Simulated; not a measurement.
# NaNF6 (built on the sites of a database entry of NaSbF6), mode at q = (0, -0.5, -0.5) of 69.6i cm⁻¹, pattern of space group no. 128: energy from the parent against largest atomic shift, fitted and tested on a withheld row

System: NaNF6 (built on the sites of a database entry of NaSbF6), mode at q = (0, -0.5, -0.5) of 69.6i cm⁻¹, pattern of space group no. 128, 2 Na, 2 N and 12 F in the cell. Cell as run: a = 5.499, b = 5.499, c = 7.777 Å, angles 90.0, 90.0, 90.0°, 16 atoms. From the study “What NaNF6 (built on the sites of a database entry of NaSbF6) distorts into”.

Method: DFT PBEsol, scalar-relativistic, plane waves, PAW. Settings shared by all rows: cutoff 420 eV. Each path keeps the symmetry of its pattern, so a lower phase may lie along a pattern not tried. The starting cell was built on a prototype and not taken from a measurement, so the phase need not exist.

Computed values, one withheld:

```
largest atomic shift (Å)  energy from the parent (meV/atom)
                       0                               0.00
                    0.04                                  ?
                    0.08                              -0.52
                    0.14                              -1.43
                    0.22                              -2.76
                    0.32                              -2.90
                    0.45                               3.80
                     0.6                              28.47
```

What energy from the parent should the row at largest atomic shift = 0.04 Å hold? Fit a suitable law to the other rows.

**Law.** Measured from the parent, where it is zero, the energy is expanded in even powers of the amplitude, as for a mode whose two signs are alike. In symbols, E = c2 u² + c4 u⁴ + c6 u⁶, with energy from the parent in meV/atom.

**Fit.** Least squares on 6 rows gives c2 = -83.9224, c4 = 577.15 and c6 = -345.442.

```
largest atomic shift (Å)  computed     fit  computed − fit
                    0.08     -0.52  -0.514          -0.006
                    0.14     -1.43  -1.426          -0.004
                    0.22     -2.76  -2.749          -0.011
                    0.32     -2.90  -2.913           0.013
                    0.45      3.80   3.804          -0.004
                     0.6     28.47  28.470           0.000
```

The quadratic term is negative, so the parent is unstable along this mode; the fit's minimum lies at u = 0.28 Å, 3.2 meV/atom down.

**Prediction.** At largest atomic shift = 0.04 Å the law predicts -0.133 meV/atom. The computed value is -0.13 meV/atom, within one unit of its last digit of the prediction. The row lies between zero, where the law vanishes, and the first fitted row, so this is an interpolation. The miss is of the size of the rounding of the printed values.

Wall times in the study that this comes from, which may hold more runs than are used here (PBEsol, NaNF6, cutoff 420 eV), all on 8 threads of Arm Neoverse V2, shared host:

| run | atoms | k-mesh | q-mesh | runs | wall time |
| --- | --- | --- | --- | --- | --- |
| SCF | 8 | 4×4×4 | – | 1 | 0.93 s |
| cell relaxation | 8 | 6×6×6 | – | 9 | 1.4 s to 2.5 min each |
| SCF | 8 | 6×6×6 | – | 23 | 0.65 to 2.7 s each |
| DFPT phonons | 8 | 6×6×6 | – | 4 | 45 s to 1.8 min each |
| DFPT phonons | 8 | 6×6×6 | 2×2×2 | 1 | 60 s |
| SCF | 16 | 4×4×4 | – | 9 | 0.91 to 2.9 s each |

[Logs are printed without paths, hosts, clocks, repeated set-up lines and the standing remarks that a program may print on its own settings, such as how far it seeks lower states.]

[Hosts, paths, dates, database ids (printed as entryN), source tags and the programs' standing remarks are cut or masked in the printed files.]
